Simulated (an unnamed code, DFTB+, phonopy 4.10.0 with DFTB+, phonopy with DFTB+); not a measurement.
## NaGeCl3 (Pm-3m): cheap methods against DFT phonons

What does a cheap method lose on the vibrations of NaGeCl3 (Pm-3m)?

Main program and level: unnamed code; DFT LDA, scalar-relativistic, plane waves, PAW (first level).

This is a report of a sequence of runs, with most program output left out.

The structure was built from a prototype and need not be the compound's stable phase.

## (1) The starting structure

It takes space group Pm-3m (No. 221, cubic). Conventional cell: a = 4.452 Å, b = 4.452 Å, c = 4.452 Å, α = 90.00°, β = 90.00°, γ = 90.00°. Nearest to Na lie 12 Cl at 3.15 Å. Nearest to Ge lie 6 Cl at 2.23 Å. Cl has 2 Ge at 2.23 Å and 4 Na at 3.15 Å nearest. Farther neighbours and most contacts between anions are not listed.

## (2) A probe with smearing

A cheap run with smearing and empty bands tells whether the crystal has a gap, which sets the smearing width and the k meshes later on.

Input file input.yaml:

```yaml
crystal:
  lattice:
    - [4.45199, 0.0, 0.0]
    - [0.0, 4.45199, 0.0]
    - [0.0, 0.0, 4.45199]
  atoms:
    - { symbol: Na, position: [0.0, 0.0, 0.0] }
    - { symbol: Ge, position: [0.5, 0.5, 0.5] }
    - { symbol: Cl, position: [0.5, 0.5, 0.0] }
    - { symbol: Cl, position: [0.5, 0.0, 0.5] }
    - { symbol: Cl, position: [0.0, 0.5, 0.5] }
kpoints:
  mp_grid: { grid: [4, 4, 4] }
hamiltonian:
  xc: lda
scf:
  occupations: { method: gaussian, width: 0.1 }
output:
  forces: true
  stress: true
  eigenvalues: true
```

The run is started by

```sh
> dft run input.yaml --threads 2 --pin off --max-ram 5120MiB --backend cpu --events-out ev --progress --plain --runs-dir out
```

It took 0.36 s on 2 threads of AMD EPYC 9R45, shared host; peak memory 0.39 GiB.

Numbers from this step:

| Item | Value |
| --- | --- |
| pressure | 25.96 GPa |
| volume per atom | 17.65 Å³ |
| gap on the k-mesh | 0 eV |

No gap opens on this mesh, so smearing is kept; the start stands at 26 GPa.

## (3) Rough relaxation

The start is far from rest, so a first relaxation with loose thresholds takes it most of the way.

input.yaml, as its differences from that of step 2:

```diff
@@ -21 +21,6 @@
   eigenvalues: true
+relax:
+  adjacent_minimum: "off"
+  f_tol: 0.05
+  max_steps: 80
+  cell: { stress_tol: 0.5 }
```

Run time: 2.7 s. Hardware: 2 threads; peak memory 0.45 GiB; 4.9 s of CPU time.

Step by step:

| step | energy less that of the first step (eV) | largest force component (eV/Å) | pressure (GPa) | volume (Å³) |
| --- | --- | --- | --- | --- |
| 1 | 0.0000 | 0.0000 | 25.96 | 88.24 |
| 2 | -1.6002 | 0.0000 | 13.11 | 101.78 |
| 3 | -2.3636 | 0.0000 | 4.16 | 116.65 |
| 4 | -2.4888 | 0.0000 | 0.75 | 125.13 |
| 5 | -2.4939 | 0.0000 | 0.11 | 127.14 |
| 6* | -2.5399 | 0.0000 | 0.78 | 127.14 |
| 7 | -2.5477 | 0.0000 | 0.16 | 129.85 |
| 8* | -2.5479 | 0.0000 | 0.16 | 129.85 |

Relaxation steps marked * repeat the geometry before them on a plane-wave basis chosen anew for their cell, so energy and pressure can jump there.

The run keeps the 48 symmetry operations that it works with, so distortions that break them were not tested.

| cell as run | before | after | change |
| --- | --- | --- | --- |
| a (Å) | 4.452 | 5.064 | +13.7 % |
| b (Å) | 4.452 | 5.064 | +13.7 % |
| c (Å) | 4.452 | 5.064 | +13.7 % |
| volume (Å³/atom) | 17.65 | 25.97 | +47.2 % |

Numbers from this step:

```
pressure          : 0.1579 GPa
volume per atom   : 25.97 Å³
gap on the k-mesh : 0.1368 eV
```

## (4) Relaxation

Harmonic phonons need atoms free of forces, and the cell at zero pressure is wanted, so the reference level first brings cell and atoms to rest.

Input file input.yaml:

```yaml
crystal:
  lattice:
    - [5.0638414027, 0.0, 0.0]
    - [0.0, 5.0638414027, 0.0]
    - [0.0, 0.0, 5.0638414027]
  atoms:
    - { symbol: Na, position: [0.0, 0.0, 0.0] }
    - { symbol: Ge, position: [0.5, 0.5, 0.5] }
    - { symbol: Cl, position: [0.5, 0.5, 0.0] }
    - { symbol: Cl, position: [0.5, 0.0, 0.5] }
    - { symbol: Cl, position: [0.0, 0.5, 0.5] }
kpoints:
  mp_grid: { grid: [6, 6, 6] }
hamiltonian:
  xc: lda
scf:
  occupations: { method: gaussian, width: 0.01 }
output:
  forces: true
  stress: true
  eigenvalues: true
  write_density: true
  write_potential: true
  elf: true
  volumetric_format: npy
relax:
  adjacent_minimum: "off"
  f_tol: 0.005
  max_steps: 80
  cell: { stress_tol: 0.05 }
```

Elapsed: 2.1 s, on 2 threads; peak memory 0.47 GiB; 3.9 s of CPU time.

Little changed from the start: no atom moved by 0.005 Å and no cell edge by 0.1 %.

Numbers from this step:

```
pressure          : -0.04550 GPa
gap on the k-mesh : 0.1312 eV
volume per atom   : 25.91 Å³
```

## (5) Tight relaxation

Linear response wants forces and stress near zero, so the relaxation is tightened.

Input file input.yaml:

```yaml
crystal:
  lattice:
    - [5.0597173003, 0.0, 0.0]
    - [0.0, 5.0597173003, 0.0]
    - [0.0, 0.0, 5.0597173003]
  atoms:
    - { symbol: Na, position: [0.0, 0.0, 0.0] }
    - { symbol: Ge, position: [0.5, 0.5, 0.5] }
    - { symbol: Cl, position: [0.5, 0.5, 0.0] }
    - { symbol: Cl, position: [0.5, 0.0, 0.5] }
    - { symbol: Cl, position: [0.0, 0.5, 0.5] }
kpoints:
  mp_grid: { grid: [6, 6, 6] }
hamiltonian:
  xc: lda
scf:
  occupations: { method: gaussian, width: 0.01 }
output:
  forces: true
  stress: true
  eigenvalues: true
relax:
  adjacent_minimum: "off"
  f_tol: 0.001
  max_steps: 60
  cell: { stress_tol: 0.01 }
```

It took 2.6 s on 2 threads; peak memory 0.47 GiB; 4.9 s of CPU time.

Little changed from the start: no atom moved by 0.005 Å and no cell edge by 0.1 %.

Worked out from the results:

| Property | Result |
| --- | --- |
| pressure | -5.75e-5 GPa |
| gap on the k-mesh | 0.1223 eV |
| volume per atom | 25.87 Å³ |

The pressure is down to 5.7e-5 GPa. A gap of 0.12 eV has opened in the relaxed cell.

## (6) Reference phonons by linear response

Linear response needs no supercell and no finite shift, so it serves as the reference. The response to a field is asked too, for the Born charges and infrared strengths. Its interpolated bands hold the LO-TO term, so only solved modes are compared with the displaced cells.

Input file input.yaml:

```yaml
crystal:
  lattice:
    - [5.0573941247, 0.0, 0.0]
    - [0.0, 5.0573941247, 0.0]
    - [0.0, 0.0, 5.0573941247]
  atoms:
    - { symbol: Na, position: [0.0, 0.0, 0.0] }
    - { symbol: Ge, position: [0.5, 0.5, 0.5] }
    - { symbol: Cl, position: [0.5, 0.5, 0.0] }
    - { symbol: Cl, position: [0.5, 0.0, 0.5] }
    - { symbol: Cl, position: [0.0, 0.5, 0.5] }
kpoints:
  mp_grid: { grid: [6, 6, 6] }
hamiltonian:
  xc: lda
scf:
  occupations: { method: gaussian, width: 0.01 }
output:
  eigenvalues: true
phonons:
  method: dfpt
  qmesh: [2, 2, 2]
  temperatures: { t_max: 1000, t_step: 50 }
  qpath:
    path:
      - [[0.0, 0.0, 0.0], [0.0, 0.5, 0.0], [0.5, 0.5, 0.0], [0.0, 0.0, 0.0], [0.5, 0.5, 0.5], [0.0, 0.5, 0.0]]
      - [[0.5, 0.5, 0.5], [0.5, 0.5, 0.0]]
    npoints: 12
```

Wall time 88 s (2 threads); peak memory 1 GiB; 2.9 min of CPU time.

Numbers from this step:

```yaml
sum_rule_residual_before_enforcement: 4.37e-5 eV/Å²
miss_of_the_charge_sum_rule: 0.001007 e
estimated_error_of_the_dielectric_tensor: 0.03007
estimated_error_of_the_born_charges: 0.02033 e
lowest_frequency_on_the_path: -101.4 cm⁻¹
share_of_modes_beyond_3i_cm_minus1_on_the_dense_interpolated_mesh: 0.3318
highest_optical_zone_centre_mode_no_lo_to_term: 77.3 cm⁻¹
lowest_optical_zone_centre_mode: -101.4 cm⁻¹
mean_high_frequency_dielectric_constant: 9.599
largest_born_charge_in_size_third_of_the_trace: 5.149 e
highest_mode_moved_by_the_lo_to_term: 230.1 cm⁻¹
lowest_mode_on_the_q_mesh_acoustic_ones_at_the_zone_centre_apart: -101.4 cm⁻¹
```

Frequencies (cm⁻¹) at each irreducible wavevector; negative means imaginary. Frequencies by wavevector:

| q (fractions) | star | mode 1 | mode 2 | mode 3 | mode 4 | mode 13 | mode 14 | mode 15 |
| --- | --- | --- | --- | --- | --- | --- | --- | --- |
| 0 0 0 | 1 | -101.4 | -101.4 | -101.4 | -15.24 | 77.3 | 77.3 | 77.3 |
| 0 0 -0.5 | 3 | -88.44 | -88.44 | -27.76 | -27.76 | 84.36 | 189.9 | 269.5 |
| 0 -0.5 -0.5 | 3 | -86.26 | -86.26 | -80.76 | -76.28 | 191.9 | 248 | 274.5 |
| -0.5 -0.5 -0.5 | 1 | -90.09 | -90.09 | -90.09 | -80.78 | 247.4 | 247.4 | 280.9 |

No LO-TO term; unit eigenvectors of the mass-weighted matrix. Modes at Γ, with each element's share of the kinetic energy (negative means imaginary):

| mode | frequency (cm⁻¹) | symmetry | Na % | Ge % | Cl % |
| --- | --- | --- | --- | --- | --- |
| 1 | -101.4 | T1u | 69 | 0 | 31 |
| 2 | -101.4 | T1u | 69 | 0 | 31 |
| 3 | -101.4 | T1u | 69 | 0 | 31 |
| 4 | -15.2 | T1u | 11 | 1 | 88 |
| 5 | -15.2 | T1u | 11 | 1 | 88 |
| 6 | -15.2 | T1u | 11 | 1 | 88 |
| 7 | 0.0 | T1u | 11 | 36 | 53 |
| 8 | 0.0 | T1u | 11 | 36 | 53 |
| 9 | 0.0 | T1u | 11 | 36 | 53 |
| 10 | 5.3 | T2u | 0 | 0 | 100 |
| 11 | 5.3 | T2u | 0 | 0 | 100 |
| 12 | 5.3 | T2u | 0 | 0 | 100 |
| 13 | 77.3 | T1u | 8 | 63 | 29 |
| 14 | 77.3 | T1u | 8 | 63 | 29 |
| 15 | 77.3 | T1u | 8 | 63 | 29 |

Displacements in mode 2 (-101.4 cm⁻¹), the largest set to 1:
```
Na1  0.00  0.38  1.00
Ge2  0.00  0.00 -0.01
Cl3  0.00 -0.14  0.11
Cl4  0.00  0.04 -0.37
Cl5  0.00 -0.14 -0.37
```

Displacements in mode 13 (77.3 cm⁻¹), the largest set to 1:
```
Na1  0.18 -0.21 -0.63
Ge2 -0.29  0.34  1.00
Cl3  0.18 -0.22 -0.35
Cl4  0.18 -0.12 -0.64
Cl5  0.10 -0.22 -0.64
```

Transverse modes; imaginary modes left out. Lines of the infrared spectrum (strongest = 100):

| position (cm⁻¹) | label | IR intensity ((D/Å)²/amu), degenerate modes summed, relative |
| --- | --- | --- |
| 5 | T2u | 0.0 |
| 77 | T1u | 100 |

The lowest mode on the 2×2×2 mesh, acoustic ones at Γ apart, is imaginary, 101i cm⁻¹.

## (7) Forces on displaced supercells, DFTB+ GFN1-xTB

Moving one atom of a 2×2×2 supercell by 0.01 Å and reading all forces gives a row of force constants; symmetry keeps the number of cells small. Extended tight binding keeps a minimal basis and fitted matrix elements, to save cost against DFT; its parameters were fitted to molecules.

This step: GFN1-xTB tight binding, periodic (DFTB+ 25.1).

Input file forces.py:

```python
import os
import numpy as np
from ase.io import read, write
from ase.units import Rydberg
from ase.calculators.dftb import Dftb
from glob import glob

def calculator(label):
    return Dftb(label=label, directory=label, kpts={'size': (3, 3, 3), 'gamma': True}, Hamiltonian_='xTB', Hamiltonian_Method='GFN1-xTB', Hamiltonian_SCCTolerance=1e-8, Hamiltonian_MaxSCCIterations=200, Hamiltonian_Filling='Fermi { Temperature [K] = 1160 }', Hamiltonian_Mixer='Broyden { MixingParameter = 0.1 }')

forces = []
for name in sorted(glob('POSCAR-*')):
    atoms = read(name, format='vasp')
    atoms.calc = calculator(name.replace('POSCAR', 'disp'))
    forces.append(atoms.get_forces())
    print(name, 'energy', round(atoms.get_potential_energy(), 6), 'eV  largest force', round(float(abs(forces[-1]).max()), 5), 'eV/A', flush=True)
np.save('forces.npy', np.array(forces))
```

Input file POSCAR:

```
Na Ge Cl
 1.0000000000000000
     5.0573941246813279    0.0000000000000000   -0.0000000000000000
     0.0000000000000000    5.0573941246813279    0.0000000000000000
     0.0000000000000000    0.0000000000000000    5.0573941246813279
 Na  Ge  Cl 
   1   1   3
Direct
 -0.0000000000000000 -0.0000000000000000  0.0000000000000000
  0.5000000000000000  0.5000000000000000  0.5000000000000000
  0.5000000000000000  0.5000000000000000 -0.0000000000000000
  0.5000000000000000 -0.0000000000000000  0.5000000000000000
  0.0000000000000000  0.5000000000000000  0.5000000000000000
```

Input file displace.py:

```python
import phonopy
from phonopy.interface.calculator import read_crystal_structure, write_supercells_with_displacements
cell, info = read_crystal_structure('POSCAR', interface_mode='vasp')
ph = phonopy.Phonopy(cell, supercell_matrix=[2, 2, 2], primitive_matrix='P')
ph.generate_displacements(distance=0.01)
write_supercells_with_displacements('vasp', ph.supercell, ph.supercells_with_displacements)
ph.save('phonopy_disp.yaml')
print(len(ph.supercells_with_displacements), 'displaced supercells of', len(ph.supercell), 'atoms')
```

The run is started by

```sh
> python displace.py
> OMP_NUM_THREADS=2 python forces.py
```

The largest force components lie between 0.022 and 0.052 eV/Å.

## (8) From forces to phonons, DFTB+ GFN1-xTB

Forces over shifts give the constants, symmetry fills in the rest, and the drift of the forces is removed so that the acoustic modes vanish at Γ. Only wavevectors that fit the supercell are exact.

Input file phonons.py:

```python
import numpy as np
import phonopy

ph = phonopy.load('phonopy_disp.yaml', produce_fc=False, is_nac=False)
f = np.load('forces.npy')
ph.forces = f - f.mean(axis=1, keepdims=True)
ph.produce_force_constants()
ph.symmetrize_force_constants()
ph.run_mesh([2, 2, 2], is_gamma_center=True)
m = ph.get_mesh_dict()
for q, w, x in zip(m['qpoints'], m['weights'], m['frequencies']):
    print('q', np.round(q, 4), 'weight', w, 'THz', np.round(x, 3))
ph.run_mesh([15, 15, 15], is_gamma_center=True)
ph.run_thermal_properties(temperatures=[100, 300], cutoff_frequency=0.05)
for t, F, S, C in zip(*ph.thermal_properties.thermal_properties):
    print(f'T {t:.0f} K  F {F:.3f} kJ/mol  S {S:.3f} J/K/mol  Cv {C:.3f} J/K/mol')
```

The run is started by

```sh
> python phonons.py
```

Worked out from the results:

| Quantity | Value |
| --- | --- |
| share of modes beyond 3i cm⁻¹ on the dense interpolated mesh | 0.6 |
| lowest frequency on the path | -221.8 cm⁻¹ |
| highest optical zone-centre mode (no LO-TO term) | 85.34 cm⁻¹ |
| lowest optical zone-centre mode | -201.0 cm⁻¹ |
| lowest mode on the q mesh (acoustic ones at the zone centre apart) | -221.8 cm⁻¹ |

No LO-TO term; unit eigenvectors of the mass-weighted matrix. The modes at Γ (shares of kinetic energy by element, %) (negative means imaginary):

| mode | frequency (cm⁻¹) | symmetry | Na % | Ge % | Cl % |
| --- | --- | --- | --- | --- | --- |
| 1 | -201.0 | T1u | 0 | 14 | 86 |
| 2 | -201.0 | T1u | 0 | 14 | 86 |
| 3 | -201.0 | T1u | 0 | 14 | 86 |
| 4 | -102.3 | T1u | 80 | 0 | 20 |
| 5 | -102.3 | T1u | 80 | 0 | 20 |
| 6 | -102.3 | T1u | 80 | 0 | 20 |
| 7 | -43.4 | T2u | 0 | 0 | 100 |
| 8 | -43.4 | T2u | 0 | 0 | 100 |
| 9 | -43.4 | T2u | 0 | 0 | 100 |
| 10 | 0.0 | T1u | 11 | 36 | 53 |
| 11 | 0.0 | T1u | 11 | 36 | 53 |
| 12 | 0.0 | T1u | 11 | 36 | 53 |
| 13 | 85.3 | T1u | 8 | 50 | 42 |
| 14 | 85.3 | T1u | 8 | 50 | 42 |
| 15 | 85.3 | T1u | 8 | 50 | 42 |

Displacements in mode 1 (-201.0 cm⁻¹), the largest set to 1:
```
Na1  0.00  0.00  0.05
Ge2  0.00  0.02 -0.30
Cl3  0.00  0.02  1.00
Cl4  0.00 -0.07 -0.21
Cl5  0.00  0.02 -0.21
```

Displacements in mode 15 (85.3 cm⁻¹), the largest set to 1:
```
Na1  0.01 -0.72 -0.02
Ge2 -0.01  1.00  0.03
Cl3  0.01 -0.91  0.01
Cl4  0.01  0.24 -0.02
Cl5  0.00 -0.91 -0.02
```

Frequencies (cm⁻¹) at each irreducible wavevector; negative means imaginary. Frequencies by wavevector:

| q (fractions) | star | mode 1 | mode 2 | mode 3 | mode 4 | mode 13 | mode 14 | mode 15 |
| --- | --- | --- | --- | --- | --- | --- | --- | --- |
| 0 0 0 | 1 | -201 | -201 | -201 | -102.3 | 85.34 | 85.34 | 85.34 |
| -0.5 0 0 | 3 | -216.6 | -189.8 | -189.8 | -150.8 | 78.99 | 78.99 | 289 |
| -0.5 -0.5 0 | 3 | -221.8 | -221.8 | -181.5 | -147.1 | 81.47 | 285.1 | 289.6 |
| -0.5 -0.5 -0.5 | 1 | -216.9 | -216.9 | -216.9 | -141.2 | 286.4 | 286.4 | 289.4 |

Phonopy, no LO-TO term. The phonon branches at the labelled points (cm⁻¹):

| point | branch 1 | branch 2 | branch 3 | branch 4 | branch 12 | branch 13 | branch 14 | branch 15 |
| --- | --- | --- | --- | --- | --- | --- | --- | --- |
| Γ | -201 | -201 | -201 | -102 | 0 | 85 | 85 | 85 |
| halfway | -196 | -196 | -168 | -135 | 64 | 84 | 84 | 170 |
| X | -217 | -190 | -190 | -151 | 50 | 79 | 79 | 289 |
| halfway | -219 | -186 | -167 | -150 | 53 | 81 | 170 | 288 |
| M | -222 | -222 | -182 | -147 | 43 | 82 | 285 | 290 |
| halfway | -191 | -169 | -166 | -133 | 63 | 83 | 168 | 172 |
| Γ | -201 | -201 | -201 | -102 | 0 | 85 | 85 | 85 |
| halfway | -166 | -166 | -163 | -128 | 64 | 168 | 168 | 172 |
| R | -217 | -217 | -217 | -141 | 50 | 286 | 286 | 289 |
| halfway | -219 | -163 | -163 | -149 | 57 | 169 | 171 | 288 |
| X | -217 | -190 | -190 | -151 | 50 | 79 | 79 | 289 |
| jump to R | -217 | -217 | -217 | -141 | 50 | 286 | 286 | 289 |
| halfway | -219 | -219 | -158 | -145 | 51 | 170 | 286 | 289 |
| M | -222 | -222 | -182 | -147 | 43 | 82 | 285 | 290 |

The phonon density of states has structure finer than the step of the table below, so its rows give means over 20 cm⁻¹, whole bins alone (the curve runs from -230 to 304 cm⁻¹). Peaks (cm⁻¹: height): Cl -169.3: 0.0246, -129.0: 0.0443, 49.0: 0.104, 102.7: 0.0383, 190.1: 0.0540, 253.9: 0.0517, 284.1: 0.0548; Ge -145.8: 0.0494, 79.2: 0.0480, 102.7: 0.0175; Na -216.4: 0.0520, -202.9: 0.0515, -172.7: 0.0452, -135.7: 0.0285, -102.2: 0.0238.

Phonopy on the run's constants, 11x11x11 mesh, Gaussian sigma 3.8 cm-1. The phonon density of states by wavenumber; means over each step; values in 1/cm⁻¹/cell:

| wavenumber (cm⁻¹) | Cl | Ge | Na |
| --- | --- | --- | --- |
| -200 | 0.00675 | 0.00113 | 0.0270 |
| -180 | 0.0174 | 0.00370 | 0.0206 |
| -160 | 0.0142 | 0.00849 | 0.00664 |
| -140 | 0.0284 | 0.0430 | 0.0193 |
| -120 | 0.0368 | 0.0237 | 0.00850 |
| -100 | 0.0271 | 0.00553 | 0.0200 |
| -80 | 0.0221 | 0.00433 | 0.0103 |
| -60 | 0.0239 | 0.00407 | 0.00274 |
| -40 | 0.0252 | 0.00197 | 6.7e-4 |
| -20 | 0.00825 | 7.1e-4 | 1.4e-4 |
| 0 | 8.6e-4 | 1.6e-4 | 5.9e-5 |
| 20 | 0.0106 | 0.00249 | 9.3e-4 |
| 40 | 0.0602 | 0.00559 | 0.00415 |
| 60 | 0.0551 | 0.00786 | 0.00167 |
| 80 | 0.0128 | 0.0270 | 9.7e-4 |
| 100 | 0.0179 | 0.00849 | 6.0e-5 |
| 120 | 0.00108 | 4.9e-4 | 7.0e-7 |
| 140 | 0 | 0 | 0 |
| 160 | 0 | 0 | 0 |
| 180 | 0.0130 | 4.0e-4 | 2.5e-6 |
| 200 | 0.0134 | 4.2e-4 | 2.6e-6 |
| 220 | 0 | 0 | 0 |
| 240 | 0.00773 | 3.4e-5 | 7.0e-7 |
| 260 | 0.0194 | 8.6e-5 | 2.6e-6 |
| 280 | 0.0250 | 6.6e-6 | 4.8e-6 |

The thermal lines of the log leave the imaginary modes out and are not taken as results.

The top of the spectrum, reached at another wavevector, goes from 281 cm⁻¹ in the first level to 290 cm⁻¹ in the same cell, which was relaxed with LDA and not with GFN1-xTB.

## (9) Side by side: unnamed-code LDA and DFTB+ GFN1-xTB

Modes are matched by rank at each shared wavevector, so modes of unlike symmetry can be paired where their order differs.

Numbers from this step:

```yaml
root_mean_square_difference: 116.4 cm⁻¹
largest_difference: 256.6 cm⁻¹
```

The 12 of 57 modes that differ most. Frequencies side by side:

| q (reciprocal lattice) | mode | unnamed-code LDA (cm⁻¹) | DFTB+ GFN1-xTB (cm⁻¹) |
| --- | --- | --- | --- |
| 0 0 -0.5 | 3 | -27.76 | -189.8 |
| 0 0 -0.5 | 5 | 49.07 | -105.1 |
| 0 0 -0.5 | 6 | 61.44 | -84.2 |
| 0 0 -0.5 | 7 | 66.55 | -84.2 |
| 0 -0.5 -0.5 | 5 | 51.51 | -147.1 |
| 0 -0.5 -0.5 | 6 | 51.51 | -136.7 |
| 0 -0.5 -0.5 | 7 | 68.48 | -72.68 |
| 0 -0.5 -0.5 | 8 | 73.74 | -72.68 |
| 0 -0.5 -0.5 | 12 | 191.9 | 42.72 |
| -0.5 -0.5 -0.5 | 7 | 122.6 | -134.1 |
| -0.5 -0.5 -0.5 | 8 | 122.6 | -134.1 |
| -0.5 -0.5 -0.5 | 9 | 122.6 | -134.1 |

Differences on the mesh leave out the acoustic modes at Γ and count each listed wavevector once.

The largest difference on the solved modes is 256.6 cm⁻¹, 91 % of the first level's highest frequency, between 123 and 134i cm⁻¹ as paired by rank.

[end of part 1 of 2]

[Host names and launcher messages were left out of these logs when they were recorded.]

[Logs are printed without paths, hosts, clocks, repeated set-up lines and the standing remarks that a program may print on its own settings, such as how far it seeks lower states.]

[Hosts, paths, dates, database ids (printed as entryN), source tags and the programs' standing remarks are cut or masked in the printed files.]
